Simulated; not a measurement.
# The stack of 1T-HfSTe under silicene, shifted by a third of the diagonal under a gate, part 2 of 4

Aim: charge, voltage and capacitance of the stack of 1T-HfSTe under silicene, shifted by a third of the diagonal in a field-effect set-up.

Plane-wave DFT, PBEsol-D3(BJ), built-in PAW.

So far. Step 2 (Relaxation): The lattice constant a goes from 3.838 to 3.763 Å.

### 3. Gated layer, added electrons 0, start network

The slab is cut off from its images along the normal. A charged sheet stands for each gate, the layer takes the opposite charge, and a barrier ahead of the sheet keeps electrons from leaking to it. The uncharged case sets the zero; a dense mesh is needed because few carriers fill a small part of the zone.

The cell differs from the one that the last finished run ended in (c 44.829 → 43.356 Å).

input.yaml reads:

```yaml
crystal:
  lattice:
    - [3.7629441638, 0.0, 0.0]
    - [-1.8814720819, 3.2588052389, 0.0]
    - [0.0, 0.0, 43.3564439149]
  atoms:
    - { symbol: Te, position: [0.6666666667, 0.3333333333, 0.4255422801] }
    - { symbol: Hf, position: [0.0, 0.0, 0.4689434234] }
    - { symbol: S, position: [0.3333333333, 0.6666666667, 0.4982328615] }
    - { symbol: Si, position: [0.0, 0.0, 0.5608697805] }
    - { symbol: Si, position: [0.6666666667, 0.3333333333, 0.5744577199] }
  periodic: [true, true, false]
  symmetry: { detect: true }
kpoints:
  mp_grid: { grid: [54, 54, 1] }
  band_path:
    path: [[0, 0, 0], [0.5, 0, 0], [0.33333333, 0.33333333, 0], [0, 0, 0]]
    npoints: 16
hamiltonian:
  xc: pbesol
  dispersion: d3bj
scf:
  occupations: { method: fermi_dirac, width: 0.05 }
  convergence: { dr2_threshold: 1.0e-10 }
output:
  forces: true
  eigenvalues: true
  dos: { projected: true, e_range: [-3, 3], de: 0.01 }
  write_potential: true
  write_density: true
  volumetric_format: npy
  elf: true
external_charges:
  - { charge: 0, barrier: 10, axis: 3, height: 27.906, sigma: 0.25 }
```

Run with:

```sh
$ dft run input.yaml --threads 4 --pin off --max-ram 12288MiB --backend cpu --events-out ev --progress --plain --runs-dir out
```

Numbers of over 12 decimals in the logs are rounded to 6 here.

Log:

```text
[...]
Crystal: 5 atoms, lattice volume = 531.667 Å³
Basis set: ecut = 420 eV, 10465 PW (Γ), exchange–correlation on 54×54×600 points (8 copies of the dense FFT grid, shifted against one another)
Bands: 34, of which v1, the nominal top of the filled ones, is band 28 counted from 1 (27 counted from 0)
Symmetry: 6 space group operations
[...]
k-points: 271 of 2916 (time reversal used)
[...]
SCF iter   1: F=—  HF=-24630.921581 eV  |F-HF|=—  |Δ(HF+E_count)|=         —  Δρ=2.55e-3  dr2=1.85e-1  ethr=1.77e-3  ⟨swp⟩=16.3  Hψ=72199  notcnv=0
[...]
SCF iter  12: F=-24630.901810 eV  HF=-24630.901810 eV  |F-HF|=1.12e-9  |Δ(HF+E_count)|=   2.46e-9  Δρ=6.68e-8  dr2=2.27e-11  ethr=1.00e-12  ⟨swp⟩=20.2  Hψ=80343  notcnv=0
SCF 1 converged in 12 iterations: F = -24630.901810 eV  dr2 = 2.27e-11
[...]
NSCF: frozen V_eff on 49 k-points
[...]
SCF converged after 12 iterations
Free energy (F): -24630.901810 eV
[...]
Internal energy: -24630.895428 eV  (E = F + TS)
E sigma→0 (E₀):  -24630.898619 eV
Entropy (-TS):   -0.006382 eV (-1.276 meV/atom)
Fermi energy:    -4.637241 eV
[...]
--- Forces (eV/Å), atoms and charges each counted from 1 ---
  atom   1  Te     0.00000000     0.00000000    -0.00084650
  atom   2  Hf     0.00000000    -0.00000000    -0.01708238
  atom   3  S      0.00000000    -0.00000000     0.01462362
  atom   4  Si     0.00000000     0.00000000    -0.00739844
  atom   5  Si     0.00000000    -0.00000000    -0.04008068
  external charge   1     0.00000000     0.00000000     0.05078283
  max |Σ_I F_I| component, the external charges' with the atoms': 1.55e-6 eV/Å
--- Band table (eV; the first three rows and the last of 271) ---
  k-point 0: bands = [... 24 lower, -5.4323, -5.4323, -4.4229, -4.4229, -3.8889, -3.8889, -3.1131, -1.9530, ... 2 higher]
  k-point 1: bands = [... 24 lower, -5.4693, -5.4415, -4.4866, -4.4548, -3.8654, -3.8551, -3.0948, -1.9420, ... 2 higher]
  k-point 2: bands = [... 24 lower, -5.5751, -5.4684, -4.6431, -4.5333, -3.8254, -3.7712, -3.0438, -1.9210, ... 2 higher]
  k-point 270: bands = [... 24 lower, -7.7327, -7.5589, -7.1247, -4.8378, -4.6863, -2.8774, -2.8695, -2.5626, ... 2 higher]
```

It took 3.2 min on 4 threads of Arm Neoverse V2, shared host; peak memory 3.4 GiB; 13 min of CPU time.

This step gave:

```yaml
energy_at_zero_smearing: -24630.8986 eV
potential_beyond_the_upper_barrier_and_gate_less_the_barrier_from_the_fermi_level: 4.538 eV
```

Running mean over a fixed 2.7 Å (it still follows the layers) of the planar mean; beyond a gate it holds the 10 eV model barrier. The electron's electrostatic potential energy less the Fermi level by z:

| z (Å) | electron's electrostatic potential energy less the Fermi level (eV) |
| --- | --- |
| 4 | 4.74 |
| 5 | 4.74 |
| 6 | 4.74 |
| 7 | 4.74 |
| 8 | 4.74 |
| 9 | 4.74 |
| 10 | 4.74 |
| 11 | 4.74 |
| 12 | 4.74 |
| 13 | 4.74 |
| 14 | 4.74 |
| 15 | 4.72 |
| 16 | 4.38 |
| 17 | 2.41 |
| 18 | -0.0476 |
| 19 | -3.78 |
| 20 | -6.88 |
| 21 | -7.20 |
| 22 | -3.02 |
| 23 | -1.90 |
| 24 | -5.38 |
| 25 | -5.82 |
| 26 | -0.943 |
| 27 | 5.55 |
| 28 | 9.84 |
| 29 | 13.5 |
| 30 | 14.5 |
| 31 | 14.5 |
| 32 | 14.5 |
| 33 | 14.5 |
| 34 | 14.5 |
| 35 | 14.5 |
| 36 | 14.5 |
| 37 | 14.5 |
| 38 | 14.5 |
| 39 | 14.5 |

The density of states has structure finer than the step of the table below, so its rows give means over 0.2 eV, whole bins alone (the curve runs from -3 to 1.99 eV). Peaks (eV: height): -2.44: 5.32, -2.28: 10.7, -1.66: 5.08, -1.38: 4.91, 0.56: 5.26, 0.68: 5.88, 1.71: 5.52.

Table of density of states by energy, zero at the Fermi level; means over each step:

energy (eV), density of states (states/eV a cell) and a bar:
```
     -2.8        2.1 ##########
     -2.6        1.8 #########
     -2.4        4.5 #########################
     -2.2        5.4 ##############################
     -2.0        4.3 #######################
     -1.8        2.4 ############
     -1.6        3.6 ####################
     -1.4        4.4 ########################
     -1.2        3.8 #####################
     -1.0        2.6 #############
     -0.8        1.6 ########
     -0.6        0.9 ####
     -0.4        0.6 ##
     -0.2        0.3 
      0.0        0.7 ##
      0.2        1.8 #########
      0.4        2.2 ###########
      0.6        3.8 #####################
      0.8        2.6 ##############
      1.0        1.4 ######
      1.2        1.5 #######
      1.4        2.1 ###########
      1.6        3.1 ################
      1.8        3.6 ###################
```

Projected DOS per atom over height of the atomic layer and energy from the Fermi level. Layers: Te Hf S Si Si from below.

Values in states/eV, 22 rows by 5 columns, each cell a mean:
```
0.45 1.78 0.21 0.44 0.40
0.45 1.46 0.22 0.56 0.50
0.28 0.97 0.13 0.39 0.33
0.17 0.63 0.09 0.33 0.27
0.12 0.75 0.09 0.27 0.24
0.27 1.67 0.18 0.42 0.53
0.26 1.46 0.24 0.34 0.62
0.14 0.99 0.19 0.16 0.30
0.14 0.62 0.15 0.07 0.17
0.13 0.09 0.03 0.02 0.01
0.17 0.15 0.05 0.12 0.09
0.24 0.21 0.06 0.22 0.23
0.37 0.29 0.09 0.49 0.52
0.73 0.45 0.17 0.79 0.86
1.55 0.58 0.44 0.74 0.89
1.31 0.43 0.54 0.70 0.84
1.14 0.32 0.39 0.45 0.48
1.62 0.41 0.50 0.66 0.73
2.33 0.59 0.61 0.87 0.91
1.42 0.48 0.31 0.75 0.77
0.60 0.25 0.16 0.38 0.38
0.59 0.28 0.38 0.56 0.60
```
Columns: height of the atomic layer (Å) from 18.4 to 24.9 (not evenly spaced); rows upwards: energy from the Fermi level (eV) from -2.98 to 1.97.

The electronic bands at the labelled points (eV, zero at the Fermi level):

| point | band 25 | band 26 | band 27 | band 28 | band 29 | band 30 | band 31 | band 32 |
| --- | --- | --- | --- | --- | --- | --- | --- | --- |
| Γ | -0.80 | -0.80 | 0.21 | 0.21 | 0.75 | 0.75 | 1.52 | 2.68 |
| halfway | -2.22 | -1.73 | -1.51 | -0.94 | 0.30 | 1.81 | 2.05 | 2.23 |
| M | -2.32 | -2.30 | -1.22 | -1.13 | 0.09 | 0.68 | 1.51 | 2.55 |
| halfway | -3.13 | -2.46 | -2.25 | -0.80 | 0.53 | 0.94 | 2.17 | 2.54 |
| K | -3.10 | -2.92 | -2.49 | -0.20 | -0.05 | 1.76 | 1.77 | 2.07 |
| halfway | -2.59 | -2.05 | -1.61 | -1.50 | 0.70 | 1.62 | 2.39 | 2.55 |
| Γ | -0.80 | -0.80 | 0.21 | 0.21 | 0.75 | 0.75 | 1.52 | 2.68 |

Electrostatic potential energy in the ca plane at fractional y = 0.333, with atoms of Te and Si within 0.2 Å of it. With pseudopotentials it is smooth inside the atoms' cores, unlike the true potential.

Ten even steps from '0' (-30 eV) to '9' (0 eV), each cell a mean:
```
99999999999999998743357777888999998765679999
99999999999999997347626888899999997400058999
99999999999999996289953889999999996100017899
99999999999999996399953889999999986100016899
99999999999999997358625888899999997400047999
99999999999999998633357877889999998754578999
99999999999999999887787766778899998777899999
99999999999999999999987655667899987778899999
99999999999999999999987645667899987778899999
99999999999999999988887766778899998777899999
```
Columns run along c (16.0 Å, from fractional 0.26 to 0.63 of the cell; values clipped at the 3rd and 97th percentile), rows up along a (3.8 Å). Atoms in or near the plane, at fractional coordinates: Te at (0.43, 0.67), Si at (0.57, 0.67).

Valence density in the ca plane at fractional y = 0.333, with atoms of Te and Si within 0.2 Å of it. It is the smooth field of the valence electrons, not physical close to the nuclei.

Ten steps, logarithmic in the rise over the least value, from '0' (0 e/Å³) to '9' (14 e/Å³), each cell a mean:
```
00000001233322111111100012232210000000000000
00000012467632111100000012222221000000000000
00000013699853210000000012211221000000000000
00000013699853210000000012211221000000000000
00000012478642111100000012222221000000000000
00000001234332111111100012232210000000000000
00000001122222122222110012222110000000000000
00000000011111223332210111221100000000000000
00000000011111233332210111221100000000000000
00000000112221222222110012222110000000000000
```
Columns run along c (16.0 Å, from fractional 0.35 to 0.71 of the cell), rows up along a (3.8 Å). Atoms in or near the plane, at fractional coordinates: Te at (0.43, 0.67), Si at (0.57, 0.67).

ELF in the ca plane at fractional y = 0.333, with atoms of Te and Si within 0.2 Å of it. It is the smooth field of the valence electrons, not physical close to the nuclei.

Ten even steps from '0' (0.00) to '9' (0.84), each cell a mean:
```
00000000024788766774212454201479999986410000
00000000247997533566411111001367767998631000
00000001258996200356521000001355345899742000
00000001258996200256521000001354245899742000
00000000247997422466421111001367657998631000
00000000025788655675212444201478999986420000
00000000001356666752113677411478988753200000
00000000000011234321113798621467765421000000
00000000000001223311123799621466665321000000
00000000001245666642113687511478887653100000
```
Columns run along c (16.0 Å, from fractional 0.30 to 0.67 of the cell), rows up along a (3.8 Å). Atoms in or near the plane, at fractional coordinates: Te at (0.43, 0.67), Si at (0.57, 0.67).

There is no gap.

### 4. Gated layer, added electrons 0.5×10¹³ per cm²

Edit input.yaml of step 3 so:

```diff
@@ -13,2 +13,3 @@
   symmetry: { detect: true }
+total_charge: -0.006131
 kpoints:
@@ -27,3 +28,2 @@
   eigenvalues: true
-  dos: { projected: true, e_range: [-3, 3], de: 0.01 }
   write_potential: true
@@ -31,4 +31,4 @@
   volumetric_format: npy
-  elf: true
 external_charges:
   - { charge: 0, barrier: 10, axis: 3, height: 27.906, sigma: 0.25 }
+  - { charge: 0.006131, axis: 3, height: 29.406, sigma: 0.42 }
```

Log:

```text
[...]
Crystal: 5 atoms, lattice volume = 531.667 Å³
Basis set: ecut = 420 eV, 10465 PW (Γ), exchange–correlation on 54×54×600 points (8 copies of the dense FFT grid, shifted against one another)
Bands: 34, of which v1, the nominal top of the filled ones, is band 28 counted from 1 (27 counted from 0)
Symmetry: 6 space group operations
[...]
k-points: 271 of 2916 (time reversal used)
[...]
SCF iter   1: F=—  HF=-24631.816794 eV  |F-HF|=—  |Δ(HF+E_count)|=         —  Δρ=1.95e-2  dr2=2.80e0  ethr=3.10e-3  ⟨swp⟩=16.3  Hψ=70499  notcnv=0
[...]
SCF iter  13: F=-24630.928760 eV  HF=-24630.928760 eV  |F-HF|=1.86e-9  |Δ(HF+E_count)|=   3.24e-9  Δρ=8.63e-8  dr2=3.62e-11  ethr=1.00e-12  ⟨swp⟩=18.4  Hψ=90825  notcnv=0
SCF 1 converged in 13 iterations: F = -24630.928760 eV  dr2 = 3.62e-11
[...]
SCF converged after 13 iterations
Free energy (F): -24630.928760 eV
[...]
Internal energy: -24630.921935 eV  (E = F + TS)
E sigma→0 (E₀):  -24630.925348 eV
Entropy (-TS):   -0.006825 eV (-1.365 meV/atom)
Fermi energy:    -4.482965 eV
[...]
--- Forces (eV/Å), atoms and charges each counted from 1 ---
  atom   1  Te     0.00000000     0.00000000     0.00209713
  atom   2  Hf     0.00000000    -0.00000000    -0.02736042
  atom   3  S      0.00000000    -0.00000000     0.02275909
  atom   4  Si     0.00000000     0.00000000    -0.00874783
  atom   5  Si     0.00000000    -0.00000000    -0.04110638
  external charge   1     0.00000000     0.00000000     0.05263356
  external charge   2     0.00000000     0.00000000    -0.00027668
  max |Σ_I F_I| component, the external charges' with the atoms': 1.53e-6 eV/Å
--- Band table (eV; the first three rows and the last of 271) ---
  k-point 0: bands = [... 24 lower, -5.2955, -5.2955, -4.2719, -4.2719, -3.7379, -3.7379, -2.9636, -1.8207, ... 2 higher]
  k-point 1: bands = [... 24 lower, -5.3325, -5.3047, -4.3355, -4.3038, -3.7144, -3.7041, -2.9453, -1.8100, ... 2 higher]
  k-point 2: bands = [... 24 lower, -5.4384, -5.3316, -4.4921, -4.3822, -3.6744, -3.6201, -2.8944, -1.7898, ... 2 higher]
  k-point 270: bands = [... 24 lower, -7.5821, -7.4111, -6.9736, -4.7009, -4.5561, -2.7265, -2.7221, -2.4123, ... 2 higher]
```

Run time: 3.4 min. Hardware: 4 threads; peak memory 3.3 GiB.

This step gave:

```yaml
energy_at_zero_smearing: -24630.9253 eV
potential_beyond_the_upper_barrier_and_gate_less_the_barrier_from_the_fermi_level: 4.233 eV
```

The electronic bands at the labelled points (eV, zero at the Fermi level):

| point | band 25 | band 26 | band 27 | band 28 | band 29 | band 30 | band 31 | band 32 |
| --- | --- | --- | --- | --- | --- | --- | --- | --- |
| Γ | -0.81 | -0.81 | 0.21 | 0.21 | 0.75 | 0.75 | 1.52 | 2.66 |
| halfway | -2.24 | -1.74 | -1.52 | -0.95 | 0.30 | 1.80 | 2.04 | 2.22 |
| M | -2.32 | -2.32 | -1.23 | -1.15 | 0.09 | 0.65 | 1.49 | 2.54 |
| halfway | -3.14 | -2.46 | -2.25 | -0.82 | 0.51 | 0.93 | 2.16 | 2.53 |
| K | -3.10 | -2.93 | -2.49 | -0.22 | -0.07 | 1.76 | 1.76 | 2.07 |
| halfway | -2.60 | -2.07 | -1.62 | -1.51 | 0.69 | 1.61 | 2.37 | 2.54 |
| Γ | -0.81 | -0.81 | 0.21 | 0.21 | 0.75 | 0.75 | 1.52 | 2.66 |

Against the uncharged case this takes +0.30 V.

### 5. Gated layer, added electrons -0.5×10¹³ per cm²

Edit input.yaml of step 4 so:

```diff
@@ -13,3 +13,3 @@
   symmetry: { detect: true }
-total_charge: -0.006131
+total_charge: 0.006131
 kpoints:
@@ -33,2 +33,2 @@
   - { charge: 0, barrier: 10, axis: 3, height: 27.906, sigma: 0.25 }
-  - { charge: 0.006131, axis: 3, height: 29.406, sigma: 0.42 }
+  - { charge: -0.006131, axis: 3, height: 29.406, sigma: 0.42 }
```

Log:

```text
[...]
Crystal: 5 atoms, lattice volume = 531.667 Å³
Basis set: ecut = 420 eV, 10465 PW (Γ), exchange–correlation on 54×54×600 points (8 copies of the dense FFT grid, shifted against one another)
Bands: 34, of which v1, the nominal top of the filled ones, is band 28 counted from 1 (27 counted from 0)
Symmetry: 6 space group operations
[...]
k-points: 271 of 2916 (time reversal used)
[...]
--- Band table (eV; the first three rows and the last of 271) ---
  k-point 0: bands = [... 24 lower, -5.5690, -5.5690, -4.5749, -4.5749, -4.0407, -4.0407, -3.2634, -2.0861, ... 2 higher]
  k-point 1: bands = [... 24 lower, -5.6060, -5.5782, -4.6385, -4.6067, -4.0172, -4.0070, -3.2451, -2.0746, ... 2 higher]
  k-point 2: bands = [... 24 lower, -5.7118, -5.6051, -4.7950, -4.6852, -3.9772, -3.9230, -3.1940, -2.0530, ... 2 higher]
  k-point 270: bands = [... 24 lower, -7.8841, -7.7073, -7.2768, -4.9749, -4.8166, -3.0291, -3.0175, -2.7137, ... 2 higher]
[key lines of the parts left out:]
SCF converged after 14 iterations
Free energy (F): -24630.873114 eV
Fermi energy:    -4.793132 eV
```

Elapsed: 3.7 min, on 4 threads; peak memory 3.4 GiB; 15 min of CPU time.

Against the uncharged case this takes -0.31 V.

### 6. Gated layer, added electrons 2×10¹³ per cm²

Edit input.yaml of step 5 so:

```diff
@@ -13,3 +13,3 @@
   symmetry: { detect: true }
-total_charge: 0.006131
+total_charge: -0.024525
 kpoints:
@@ -33,2 +33,2 @@
   - { charge: 0, barrier: 10, axis: 3, height: 27.906, sigma: 0.25 }
-  - { charge: -0.006131, axis: 3, height: 29.406, sigma: 0.42 }
+  - { charge: 0.024525, axis: 3, height: 29.406, sigma: 0.42 }
```

Log:

```text
[...]
Crystal: 5 atoms, lattice volume = 531.667 Å³
Basis set: ecut = 420 eV, 10465 PW (Γ), exchange–correlation on 54×54×600 points (8 copies of the dense FFT grid, shifted against one another)
Bands: 34, of which v1, the nominal top of the filled ones, is band 28 counted from 1 (27 counted from 0)
Symmetry: 6 space group operations
[...]
k-points: 271 of 2916 (time reversal used)
[...]
--- Band table (eV; the first three rows and the last of 271) ---
  k-point 0: bands = [... 24 lower, -4.8856, -4.8856, -3.8232, -3.8232, -3.2889, -3.2889, -2.5191, -1.4285, ... 2 higher]
  k-point 1: bands = [... 24 lower, -4.9226, -4.8947, -3.8869, -3.8551, -3.2654, -3.2552, -2.5010, -1.4192, ... 2 higher]
  k-point 2: bands = [... 24 lower, -5.0285, -4.9216, -4.0435, -3.9335, -3.2255, -3.1712, -2.4503, -1.4012, ... 2 higher]
  k-point 270: bands = [... 24 lower, -7.1348, -6.9711, -6.5246, -4.2914, -4.1658, -2.2833, -2.2779, -1.9656, ... 2 higher]
[key lines of the parts left out:]
SCF converged after 13 iterations
Free energy (F): -24630.999274 eV
Fermi energy:    -4.027542 eV
```

The job ended after 3.4 min (4 threads; peak memory 3.3 GiB; 13 min of CPU time).

Against the uncharged case this takes +1.21 V.

### 7. Gated layer, added electrons -2×10¹³ per cm²

Edit input.yaml of step 6 so:

```diff
@@ -13,3 +13,3 @@
   symmetry: { detect: true }
-total_charge: -0.024525
+total_charge: 0.024525
 kpoints:
@@ -33,2 +33,2 @@
   - { charge: 0, barrier: 10, axis: 3, height: 27.906, sigma: 0.25 }
-  - { charge: 0.024525, axis: 3, height: 29.406, sigma: 0.42 }
+  - { charge: -0.024525, axis: 3, height: 29.406, sigma: 0.42 }
```

Log:

```text
[...]
Crystal: 5 atoms, lattice volume = 531.667 Å³
Basis set: ecut = 420 eV, 10465 PW (Γ), exchange–correlation on 54×54×600 points (8 copies of the dense FFT grid, shifted against one another)
Bands: 34, of which v1, the nominal top of the filled ones, is band 28 counted from 1 (27 counted from 0)
Symmetry: 6 space group operations
[...]
k-points: 271 of 2916 (time reversal used)
[...]
--- Band table (eV; the first three rows and the last of 271) ---
  k-point 0: bands = [... 24 lower, -5.9778, -5.9778, -5.0371, -5.0371, -4.5018, -4.5018, -3.7197, -2.4887, ... 2 higher]
  k-point 1: bands = [... 24 lower, -6.0147, -5.9869, -5.1006, -5.0689, -4.4783, -4.4680, -3.7013, -2.4765, ... 2 higher]
  k-point 2: bands = [... 24 lower, -6.1206, -6.0140, -5.2570, -5.1473, -4.4382, -4.3841, -3.6500, -2.4534, ... 2 higher]
  k-point 270: bands = [... 24 lower, -8.3445, -8.1565, -7.7393, -5.3868, -5.2060, -3.4899, -3.4656, -3.1725, ... 2 higher]
[key lines of the parts left out:]
SCF converged after 14 iterations
Free energy (F): -24630.776369 eV
Fermi energy:    -5.274551 eV
```

Run time: 3.8 min. Hardware: 4 threads; peak memory 3.4 GiB.

Against the uncharged case this takes -1.25 V.

[end of part 2 of 4]

[Logs are printed without paths, hosts, clocks, repeated set-up lines and the standing remarks that a program may print on its own settings, such as how far it seeks lower states.]

[Hosts, paths, dates, database ids (printed as entryN), source tags and the programs' standing remarks are cut or masked in the printed files.]

[Maps of the electrostatic potential energy from the program leave out the sawtooth potential of an applied field or a dipole correction, so their vacuum need not be flat; planar profiles and work functions include it.]
